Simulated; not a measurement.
# Simulated STM of 1T-CoCl2, 2 layers, AB

Wanted: filled- and empty-state images of 1T-CoCl2, 2 layers, AB.

Calculated with an electronic-structure code; plane-wave DFT, r2SCAN-D4, built-in PAW, in the first sound run; inputs show where later runs differ.

## Step 1: The structure

The cell holds 6 atoms: 4 Cl and 2 Co. Cell: a = 3.540 Å, b = 3.540 Å, c = 44.438 Å, α = 90.0°, β = 90.0°, γ = 120.0°. Vacuum lies along c.

Coordinates:

```cif
data_structure
_symmetry_space_group_name_H-M 'P 1'
_symmetry_Int_Tables_number 1
_cell_length_a 3.5400
_cell_length_b 3.5400
_cell_length_c 44.4375
_cell_angle_alpha 90.000
_cell_angle_beta 90.000
_cell_angle_gamma 120.000
_cell_volume 482.27
loop_
_atom_site_label
_atom_site_type_symbol
_atom_site_fract_x
_atom_site_fract_y
_atom_site_fract_z
_atom_site_occupancy
Cl1 Cl 0.66667 0.33333 0.42419 1
Co2 Co 0.00000 0.00000 0.44466 1
Cl3 Cl 0.33333 0.66667 0.46512 1
Cl4 Cl 0.00000 0.00000 0.53488 1
Co5 Co 0.33333 0.66667 0.55534 1
Cl6 Cl 0.66667 0.33333 0.57581 1
```

## Step 2: Relaxing the slab

The starting cell is a guess, so the in-plane lattice and the atoms are relaxed first, with the slab cut off from its images along the normal.

Input file input.yaml:

```yaml
crystal:
  lattice:
    - [3.54, 0.0, 0.0]
    - [-1.77, 3.0657299294, 0.0]
    - [0.0, 0.0, 44.4375134342]
  atoms:
    - { symbol: Cl, position: [0.6666666667, 0.3333333333, 0.4241911516] }
    - { symbol: Co, position: [0.0, 0.0, 0.4446553561], spin: 3.0 }
    - { symbol: Cl, position: [0.3333333333, 0.6666666667, 0.4651195605] }
    - { symbol: Cl, position: [0.0, 0.0, 0.5348804395] }
    - { symbol: Co, position: [0.3333333333, 0.6666666667, 0.5553446439], spin: -3.0 }
    - { symbol: Cl, position: [0.6666666667, 0.3333333333, 0.5758088484] }
  periodic: [true, true, false]
magnetization:
  spin_polarized: true
kpoints:
  mp_grid: { grid: [9, 9, 1] }
hamiltonian:
  xc: r2scan
  dispersion: d4
scf:
  occupations: { method: fermi_dirac, width: 0.05 }
  convergence: { dr2_threshold: 1.0e-09 }
relax:
  f_tol: 0.015
  max_steps: 90
  cell: {}
output:
  write_potential: true
  write_density: true
  volumetric_format: npy
```

Started as:

```
> dft run input.yaml --threads 4 --pin off --max-ram 6144MiB --backend cpu --events-out ev --progress --plain --runs-dir out
```

Numbers of over 12 decimals in the logs are rounded to 6 here.

The log of the run:

```text
Warning: relax.cell: scf.convergence.dr2_threshold = 1e-9 eV is looser than the 2.14175294606e-10 eV advised for a relaxation that steers and ends on the stress (1e-10 eV for each atom of the cell: 6, times the square of relax.cell.stress_2d_tol = 0.05 N/m over 16.7 Å (the atoms' height at the walk's start and 5 Å past either face), 2.987e-2 GPa, over a crystal's default 0.05). What an SCF threshold leaves in a stress goes as its square root, and in the free energy as the threshold itself, and one threshold admits the most on a small cell: [figures from the program's tests cut] Set scf.convergence.dr2_threshold to 2.14175294606e-10 eV or tighter. [rest of the remark cut]
Engine: dft, aarch64-unknown-linux-gnu
Pseudopotentials: kind: paw
Pseudopotential: Cl, paw, valence charge 7, recommended cutoff 500 eV (meta_gga), Cl.paw
Pseudopotential: Co, paw, valence charge 17, recommended cutoff 500 eV (meta_gga), Co.paw
Functional definition: r2SCAN
  parameter k0 = 0.174
  parameter k1 = 0.065
  parameter a1 = 4.9479
  exchange = r2scan_x(k0 = k0, k1 = k1, a1 = a1)
  correlation = r2scan_c
Crystal: 6 atoms, lattice volume = 482.266 Å³
Basis set: ecut = 500 eV, 12343 PW (Γ), exchange–correlation on 108×108×1440 points (64 copies of the dense FFT grid, shifted against one another)
Bands: 41, of which v1, the nominal top of the filled ones, is band 31 counted from 1 (30 counted from 0)
Symmetry: 6 space group operations
Space group: P3m1 (ITA 156), of the structure as read, at distance tolerance 7.8e-5 Å
Magnetic group: BNS 164.87 (UNI 1317), of the structure as read, at distance tolerance 7.8e-5 Å
k-points: 12 of 81 (time reversal used)
Non-local potential: Cl, projectors of the file, l = 0: 2, l = 1: 2, l = 2: 2
Non-local potential: Co, projectors of the file, l = 0: 3, l = 1: 2, l = 2: 3, l = 3: 1
PAW form: soft (Blöchl's): semilocal exchange-correlation on the pseudo side does not see the compensation charge
PAW frozen core: Cl, regenerated for the run's functional (the file was generated under x = pbe(κ = 0.804, μ = 0.219515), c = pbe(β = 0.066725))
PAW frozen core: Co, regenerated for the run's functional (the file was generated under x = pbe(κ = 0.804, μ = 0.219515), c = pbe(β = 0.066725))
PAW one-centre angular grid: Cl, 302 points (default); XC on 160 Gauss nodes
PAW one-centre angular grid: Co, 590 points (default); XC on 160 Gauss nodes
Initial density: superposition of atomic densities (neutral atoms: chi_scale 0, normalization atom)
Starting moments: Σ|m| = 6 μB on 2 of 6 sites
Starting magnetic order: antiferromagnet; an inversion exchanges its spin sublattices: spin-degenerate at every k-point
Initial wavefunctions: pseudopotential atomic-orbital guess
Functional: x = r2scan, c = r2scan; τ floored in thin density (d = 2e-4 eV/Å³)
iter 1 solved again at ethr=1.78e-3 eV; its pass at ethr=3.10e-3 eV (dr2=1.11e0 eV) is discarded
SCF iter   1: F=—  HF=-14596.894413 eV  |F-HF|=—  |Δ(HF+E_count)|=         —  Δρ=1.19e-2 (↑1.19e-2 ↓1.19e-2)  dr2=1.16e0  dr2_τ=6.33e-2  dr2_m=2.53e-1  M=-0.000 μB ∫|m|=6.004 μB  β_m=0.30  ethr=1.78e-3  ⟨swp⟩=4.2  Hψ=9493  notcnv=0
Mixer restart at iter 1: flushing history
preconditioner: auto → LDOS  [metal: Δε(μ)=0.011 eV  Ē_g=11.923 eV  σ=0.050 eV  W_gap=0.05  n_scr=26 (ndim 8)  ℏωp=11.5 eV  f_vac=0.768  D(μ)=10.04/eV (n_scr^D=26)]
spin=Collinear: LDOS preconditioning applied to the charge; magnetization (m = ρ↑ − ρ↓) channel mixes plain (no charge-response kernel on spin).
SCF iter   2: F=—  HF=-14598.106460 eV  |F-HF|=—  |Δ(HF+E_count)|=    1.21e0  Δρ=9.86e-3 (↑9.86e-3 ↓9.84e-3)  dr2=6.22e-1  dr2_τ=1.38e-2  dr2_m=1.86e-1  M=0.000 μB ∫|m|=6.000 μB  β_m=0.30  ethr=1.78e-3  ⟨swp⟩=3.4  Hψ=2292  notcnv=0  defer=96  κ⁻¹=1.0e0(r=1)
SCF iter   3: F=—  HF=-14599.560638 eV  |F-HF|=—  |Δ(HF+E_count)|=    1.45e0  Δρ=1.02e-2 (↑1.02e-2 ↓1.02e-2)  dr2=5.68e-1  dr2_τ=9.41e-3  dr2_m=1.85e-1  M=0.000 μB ∫|m|=6.031 μB  β_m=0.30  ethr=1.00e-3  ⟨swp⟩=3.5  Hψ=2213  notcnv=0  defer=98  κ⁻¹=2.1e-1(r=2)
SCF iter   4: F=—  HF=-14599.614202 eV  |F-HF|=—  |Δ(HF+E_count)|=   5.36e-2  Δρ=9.78e-3 (↑9.76e-3 ↓9.78e-3)  dr2=4.46e-1  dr2_τ=9.85e-3  dr2_m=1.82e-1  M=-0.000 μB ∫|m|=6.033 μB  β_m=0.30  ethr=9.16e-4  ⟨swp⟩=1.9  Hψ=1209  notcnv=0  defer=98  κ⁻¹=1.6e-2(r=3)
SCF iter   5: F=—  HF=-14600.044338 eV  |F-HF|=—  |Δ(HF+E_count)|=   4.30e-1  Δρ=5.02e-3 (↑5.02e-3 ↓5.02e-3)  dr2=4.63e-2  dr2_τ=5.15e-3  dr2_m=6.29e-2  M=0.000 μB ∫|m|=6.045 μB  β_m=0.30  ethr=7.20e-4  ⟨swp⟩=3.2  Hψ=1981  notcnv=0  defer=98  κ⁻¹=5.0e-3(r=4)
SCF iter   6: F=—  HF=-14600.233430 eV  |F-HF|=—  |Δ(HF+E_count)|=         —  Δρ=2.68e-3 (↑2.67e-3 ↓2.68e-3)  dr2=1.93e-2  dr2_τ=8.63e-4  dr2_m=2.11e-2  M=-0.000 μB ∫|m|=6.058 μB  β_m=0.30  ethr=7.47e-5  ⟨swp⟩=3.1  Hψ=2320  notcnv=0  defer=98  κ⁻¹=5.0e-3(r=4)
SCF iter   7: F=—  HF=-14600.269644 eV  |F-HF|=—  |Δ(HF+E_count)|=   3.62e-2  Δρ=1.76e-3 (↑1.75e-3 ↓1.76e-3)  dr2=3.68e-3  dr2_τ=3.78e-4  dr2_m=1.04e-2  M=-0.000 μB ∫|m|=6.064 μB  β_m=0.30  ethr=3.11e-5  ⟨swp⟩=3.1  Hψ=1982  notcnv=0  defer=98  κ⁻¹=2.1e-3(r=5)
SCF iter   8: F=—  HF=-14600.305561 eV  |F-HF|=—  |Δ(HF+E_count)|=   3.59e-2  Δρ=6.86e-4 (↑6.84e-4 ↓6.86e-4)  dr2=1.63e-3  dr2_τ=5.72e-5  dr2_m=9.24e-4  M=-0.000 μB ∫|m|=6.080 μB  β_m=0.30  ethr=5.94e-6  ⟨swp⟩=2.9  Hψ=2167  notcnv=0  defer=98  κ⁻¹=3.7e-4(r=6)
SCF iter   9: F=—  HF=-14600.306521 eV  |F-HF|=—  |Δ(HF+E_count)|=   9.59e-4  Δρ=3.73e-4 (↑3.73e-4 ↓3.73e-4)  dr2=2.62e-4  dr2_τ=1.66e-5  dr2_m=4.42e-4  M=-0.000 μB ∫|m|=6.081 μB  β_m=0.30  ethr=2.63e-6  ⟨swp⟩=3.7  Hψ=2464  notcnv=0  defer=100  κ⁻¹=2.2e-4(r=7)
SCF iter  10: F=—  HF=-14600.307076 eV  |F-HF|=—  |Δ(HF+E_count)|=   5.56e-4  Δρ=1.64e-4 (↑1.64e-4 ↓1.64e-4)  dr2=1.30e-4  dr2_τ=2.83e-6  dr2_m=6.09e-5  M=-0.000 μB ∫|m|=6.083 μB  β_m=0.30  ethr=4.22e-7  ⟨swp⟩=2.8  Hψ=2019  notcnv=0  defer=100  κ⁻¹=6.6e-5(r=8)
SCF iter  11: F=—  HF=-14600.307196 eV  |F-HF|=—  |Δ(HF+E_count)|=   1.19e-4  Δρ=6.07e-5 (↑6.07e-5 ↓6.05e-5)  dr2=1.49e-5  dr2_τ=2.73e-7  dr2_m=7.99e-6  M=-0.000 μB ∫|m|=6.084 μB  β_m=0.30  ethr=2.10e-7  ⟨swp⟩=3.0  Hψ=2019  notcnv=0  defer=100  κ⁻¹=8.2e-6(r=8)
SCF iter  12: F=—  HF=-14600.307232 eV  |F-HF|=—  |Δ(HF+E_count)|=   3.66e-5  Δρ=2.56e-5 (↑2.54e-5 ↓2.56e-5)  dr2=1.16e-6  dr2_τ=7.31e-8  dr2_m=1.62e-6  M=-0.000 μB ∫|m|=6.085 μB  β_m=0.30  ethr=2.41e-8  ⟨swp⟩=3.0  Hψ=2076  notcnv=0  defer=100  κ⁻¹=1.8e-6(r=8)
[...]
SCF iter   7: F=—  HF=-14603.729275 eV  |F-HF|=—  |Δ(HF+E_count)|=   1.52e-6  Δρ=4.58e-6 (↑4.58e-6 ↓4.52e-6)  dr2=1.89e-7  dr2_τ=2.44e-8  dr2_m=1.31e-8  M=-0.000 μB ∫|m|=6.093 μB  β_m=0.30  ethr=4.85e-10  ⟨swp⟩=1.2  Hψ=1038  notcnv=0  κ⁻¹=1.8e-6(r=6)
SCF iter   8: F=—  HF=-14603.729276 eV  |F-HF|=—  |Δ(HF+E_count)|=   1.58e-6  Δρ=3.24e-6 (↑3.24e-6 ↓3.22e-6)  dr2=9.44e-8  dr2_τ=1.26e-8  dr2_m=6.17e-9  M=-0.000 μB ∫|m|=6.093 μB  β_m=0.30  ethr=3.05e-10  ⟨swp⟩=1.1  Hψ=1035  notcnv=0  κ⁻¹=5.0e-7(r=7)
SCF iter   9: F=—  HF=-14603.729277 eV  |F-HF|=—  |Δ(HF+E_count)|=   4.40e-7  Δρ=2.79e-6 (↑2.79e-6 ↓2.78e-6)  dr2=6.91e-8  dr2_τ=9.52e-9  dr2_m=4.51e-9  M=-0.000 μB ∫|m|=6.093 μB  β_m=0.30  ethr=1.52e-10  ⟨swp⟩=1.0  Hψ=984  notcnv=0  κ⁻¹=9.9e-8(r=8)
SCF iter  10: F=—  HF=-14603.729277 eV  |F-HF|=—  |Δ(HF+E_count)|=   2.39e-7  Δρ=2.57e-6 (↑2.57e-6 ↓2.54e-6)  dr2=5.89e-8  dr2_τ=7.62e-9  dr2_m=3.39e-9  M=-0.000 μB ∫|m|=6.093 μB  β_m=0.30  ethr=1.11e-10  ⟨swp⟩=1.0  Hψ=985  notcnv=0  κ⁻¹=1.4e-6(r=8)
SCF iter  11: F=—  HF=-14603.729278 eV  |F-HF|=—  |Δ(HF+E_count)|=   1.06e-6  Δρ=4.00e-7 (↑3.58e-7 ↓4.00e-7)  dr2=1.65e-9  dr2_τ=1.94e-11  dr2_m=7.53e-11  M=0.000 μB ∫|m|=6.093 μB  β_m=0.30  ethr=9.49e-11  ⟨swp⟩=2.8  Hψ=1500  notcnv=0  κ⁻¹=1.6e-6(r=8)
iter 12 met the thresholds in force, and the SCF goes on: an eigenvalue changes by 5.46 meV, over its tolerance of 1.05 meV (output.eigenvalues, Limitations)
SCF iter  12: F=-14603.729278 eV  HF=-14603.729278 eV  |F-HF|=4.11e-10  |Δ(HF+E_count)|=  9.86e-10  Δρ=1.74e-7 (↑1.50e-7 ↓1.74e-7)  dr2=1.27e-10  dr2_τ=1.36e-12  dr2_m=4.38e-11  M=0.000 μB ∫|m|=6.093 μB  β_m=0.30  ethr=1.61e-12  ⟨swp⟩=12.8  Hψ=7119  notcnv=0  κ⁻¹=1.3e-5(r=8)
iter 13 met the thresholds in force, and the SCF goes on: an eigenvalue changes by 5.28 meV, over its tolerance of 1.06 meV (output.eigenvalues, Limitations)
SCF iter  13: F=-14603.729278 eV  HF=-14603.729278 eV  |F-HF|=4.98e-10  |Δ(HF+E_count)|=  8.73e-11  Δρ=1.62e-7 (↑1.38e-7 ↓1.62e-7)  dr2=1.51e-10  dr2_τ=1.34e-12  dr2_m=2.16e-11  M=0.000 μB ∫|m|=6.093 μB  β_m=1.00  ethr=1.00e-12  ⟨swp⟩=5.2  Hψ=4582  notcnv=0
Mixer restart at iter 13: flushing history
SCF iter  14: F=-14603.729278 eV  HF=-14603.729278 eV  |F-HF|=2.15e-9  |Δ(HF+E_count)|=   1.34e-9  Δρ=3.68e-7 (↑3.68e-7 ↓3.50e-7)  dr2=1.64e-9  dr2_τ=9.65e-12  dr2_m=3.09e-11  M=-0.000 μB ∫|m|=6.093 μB  β_m=1.00  ethr=1.00e-12  ⟨swp⟩=2.0  Hψ=1728  notcnv=0  κ⁻¹=1.0e0(r=1)
SCF iter  15: F=-14603.729278 eV  HF=-14603.729278 eV  |F-HF|=1.02e-10  |Δ(HF+E_count)|=  4.62e-10  Δρ=2.90e-8 (↑2.75e-8 ↓2.90e-8)  dr2=2.17e-12  dr2_τ=9.15e-14  dr2_m=2.98e-12  M=0.000 μB ∫|m|=6.093 μB  ethr=1.00e-12  ⟨swp⟩=9.2  Hψ=6574  notcnv=0
SCF 8 converged in 15 iterations: F = -14603.729278 eV  dr2 = 2.17e-12
relax step   8: F+E_penalty+E_count = -14603.72927807 eV  Δ(F+E_penalty+E_count) = +1.276e-4 eV  max|allowed force component| = 2.326e-3 eV/Å  Δτ_max = 0.0000 Å  P = -0.042 N/m  Ω = 480.966 Å³  fix = [c, alpha, beta]  reactions: c -0.000 N/m  stress off target by 4.25e-2 N/m on what of the cell is left free  SCF on the basis re-selected at this cell (its energy is not comparable with the rows above)  (15 SCF iters)
basis re-selected at this cell: Δ(F+E_penalty+E_count) = +1.276e-4 eV, ΔP = +0.004 N/m vs the last step (what re-selecting the basis moved, of the pressure what is left beyond the Pulay correction that the steps carried, after the strain that the cell walked since its last selection, with what the two solves' SCF thresholds leave and, on support functions, any second-order correction that the steps lacked; it is no m [...]
WARN: The output density's exchange-correlation potential varies sharply where the density is thin. Do not read a vacuum level from v_tot or v_xc, or from such a field of the output density. On a cell that repeats whose density bears no net charge and no dipole along the vacuum's axis use v_es (v_loc + v_h of the components); under efield.dipole_correction with no amplitude use v_es + v_field, which holds any externa [...]
SCF converged after 15 iterations
Stability not checked: this state was not tested for a lower state beside it, because the mixer in use, unlike msr1, does not test its closes by its own steps (another_mixer; see scf.mixing.algorithm and scf.lower_state_search)
an eigenvalue changed by more than its tolerance at an iteration that met the thresholds in force, so the SCF went on 2 times, its first undamped step at iteration 13: the last check found none over its tolerance
Magnetization: 0.0000 μB (31.0000 up, 31.0000 down)
Absolute magnetization: 6.0882 μB (∫|ρ↑−ρ↓|, with the PAW one-centre terms)
Spin contamination: 3.0113 ħ² per cell (⟨S²⟩ above its minimum at these occupations)
Per-site moments (μB) at R_I (Å): [(0.141719, 1.003574), (2.603880, 1.002831), (0.140804, 1.002831), (-0.140804, 1.002831), (-2.603880, 1.002831), (-0.141719, 1.003574)]
Free energy (F): -14603.729278 eV
Harris-Foulkes:  -14603.729278 eV  (|F-HF|=1.02e-10)
Internal energy: -14603.729278 eV  (E = F + TS)
E sigma→0 (E₀):  -14603.729278 eV
Entropy (-TS):   -0.000000 eV (-0.000 meV/atom)
Fermi energy:    -6.110214 eV
--- Per-component energies (eV) ---
  E_band       = -1767.995661
  E_kinetic    = 1528.444915
  E_local      = -254494.490969  (includes V_loc(G=0)·N_el)
  E_nonlocal   = 1050.453729
  E_hartree    = 126041.287827
  E_xc         = -723.043498
  E_vxc        = -984.182093  (∫ρ·V_xc dr)
  E_paw        = -5723.228572  (= ΣΔE_a)
  E_vpaw       = -1006.664023  (= ΣTr[D̂ρ^β])
  E_aug_tail   = 0.000207  (compensation charges beyond the density's cutoff)
  E_vtau       = 55.867030  (kinetic-family band-sum trace: ∫τ·v_τ [+ j·A + Jᵃ·Aᵃ] dr)
  E_ewald      = 117718.424478
  E_disp       = -0.441355  (pairwise vdW)
  E_core_change = -1.136040  (= ΣΔE_core)
  E_smearing   = -0.000000  (= −TS)
  E_closure    = -0.000000  (closes the sum)
  Σ components = -14603.729278   (vs F -14603.729278, Δ=0.00e0)
--- Forces (eV/Å), atoms counted from 1 ---
  atom   1  Cl    -0.00000000    -0.00000000    -0.00097915
  atom   2  Co    -0.00000000    -0.00000000    -0.00115087
  atom   3  Cl     0.00000000     0.00000000    -0.00232647
  atom   4  Cl    -0.00000000    -0.00000000     0.00232637
  atom   5  Co     0.00000000     0.00000000     0.00115092
  atom   6  Cl     0.00000000     0.00000000     0.00097914
  max |Σ_I F_I| component: 6.08e-8 eV/Å
--- 2D stress c σ (N/m, compression-positive) ---
       -0.042481       0.000000       0.000000
        0.000000      -0.042481      -0.000000
        0.000000      -0.000000      -0.000000
  P = ½ c Tr σ = -0.0425 N/m
--- Band table (eV; the first three rows and the last of 24) ---
  k-point 0 ↑: bands = [... 27 lower, -7.6049, -7.6049, -7.2384, -7.2384, -5.2381, -3.9423, -3.9423, -1.6272, ... 6 higher]
  k-point 1 ↑: bands = [... 27 lower, -7.5551, -7.4928, -7.4184, -7.3075, -5.1853, -4.1056, -3.9910, -1.1690, ... 6 higher]
  k-point 2 ↑: bands = [... 27 lower, -7.9309, -7.4226, -7.3848, -7.1520, -5.1406, -4.2334, -4.0820, -0.4216, ... 6 higher]
  k-point 11 ↓: bands = [... 27 lower, -7.7397, -7.7375, -6.9739, -6.9739, -5.3482, -4.1910, -4.1893, -0.1654, ... 6 higher]
  the weakly bound empty levels are not read free of the cell's end (no_gap_told)
--- Relaxed structure (7 steps of the walk, 7 accepted, 1 SCFs on fresh bases) ---
  F+E_penalty+E_count = -14603.72927807 eV   max|allowed force component| = 2.326e-3 eV/Å   (the final SCF, on the basis selected at the relaxed cell)
  cell:  # Å, volume = 480.9656 Å³
    - [3.535223, 0.0, 0]
    - [-1.767612, 3.061593, 0]
    - [0, 0, 44.4375134342]
  atoms:
    - { symbol: Cl, position: [0.666667, 0.333333, 0.405294] }
    - { symbol: Co, position: [0, 0, 0.435090] }
    - { symbol: Cl, position: [0.333333, 0.666667, 0.464811] }
    - { symbol: Cl, position: [0, 0, 0.535189] }
    - { symbol: Co, position: [0.333333, 0.666667, 0.564910] }
    - { symbol: Cl, position: [0.666667, 0.333333, 0.594706] }
```

Wall time 6 min (4 threads of Arm Neoverse V2, shared host); peak memory 2.1 GiB; 23 min of CPU time.

The steps of the relaxation:

```
step  energy less that of the first step (eV)  largest force component (eV/Å)  volume (Å³)
   1                                   0.0000                          4.6166       482.27
   2                                  -2.5782                          2.0011       486.61
   3                                  -3.2103                          0.7246       487.43
   4                                  -3.3705                          0.2325       488.86
   5                                  -3.4170                          0.0192       486.91
   6                                  -3.4204                          0.0038       484.61
   7                                  -3.4222                          0.0023       480.97
  8*                                  -3.4220                          0.0023       480.97
```

Relaxation steps marked * repeat the geometry before them on a plane-wave basis chosen anew for their cell, so energy and pressure can jump there.

Forces are held to the 6 operations that the run works with; a distortion that breaks them can't arise in this run.

```csv
cell as run,before,after,change
a (Å),3.540,3.535,-0.1 %
b (Å),3.540,3.535,-0.1 %
```

The atoms that moved most (Å, along periodic axes as changes of fractional coordinates times the final cell, across vacuum about the mean position):

```csv
atom,dx,dy,dz,length
Cl1,0.000,0.000,-0.840,0.840
Cl6,0.000,0.000,0.840,0.840
Co2,0.000,0.000,-0.425,0.425
Co5,0.000,0.000,0.425,0.425
Cl4,0.000,0.000,0.014,0.014
Cl3,0.000,0.000,-0.014,0.014
```

Final coordinates:

```xyz
6
Lattice="3.5352 0.0000 0.0000 -1.7676 3.0616 0.0000 0.0000 0.0000 44.4375" Properties=species:S:1:pos:R:3
Cl    1.7676    1.0205   18.0103
Co    0.0000    0.0000   19.3343
Cl    0.0000    2.0411   20.6550
Cl    0.0000    0.0000   23.7825
Co    0.0000    2.0411   25.1032
Cl    1.7676    1.0205   26.4273
```

This step gave:

| Quantity | Value |
| --- | --- |
| site moments | 0.1417, 2.604, 0.1408, -0.1408, -2.604, -0.1417 μB |

Site moment by atom:

```
atom  site moment (μB)
 Cl1              0.14
 Co2              2.60
 Cl3              0.14
 Cl4             -0.14
 Co5             -2.60
 Cl6             -0.14
```

The lattice constant a goes from 3.540 to 3.535 Å.

(Continued in part 2 of 3.)

[Logs are printed without paths, hosts, clocks, repeated set-up lines and the standing remarks that a program may print on its own settings, such as how far it seeks lower states.]

[Hosts, paths, dates, database ids (printed as entryN), source tags and the programs' standing remarks are cut or masked in the printed files.]
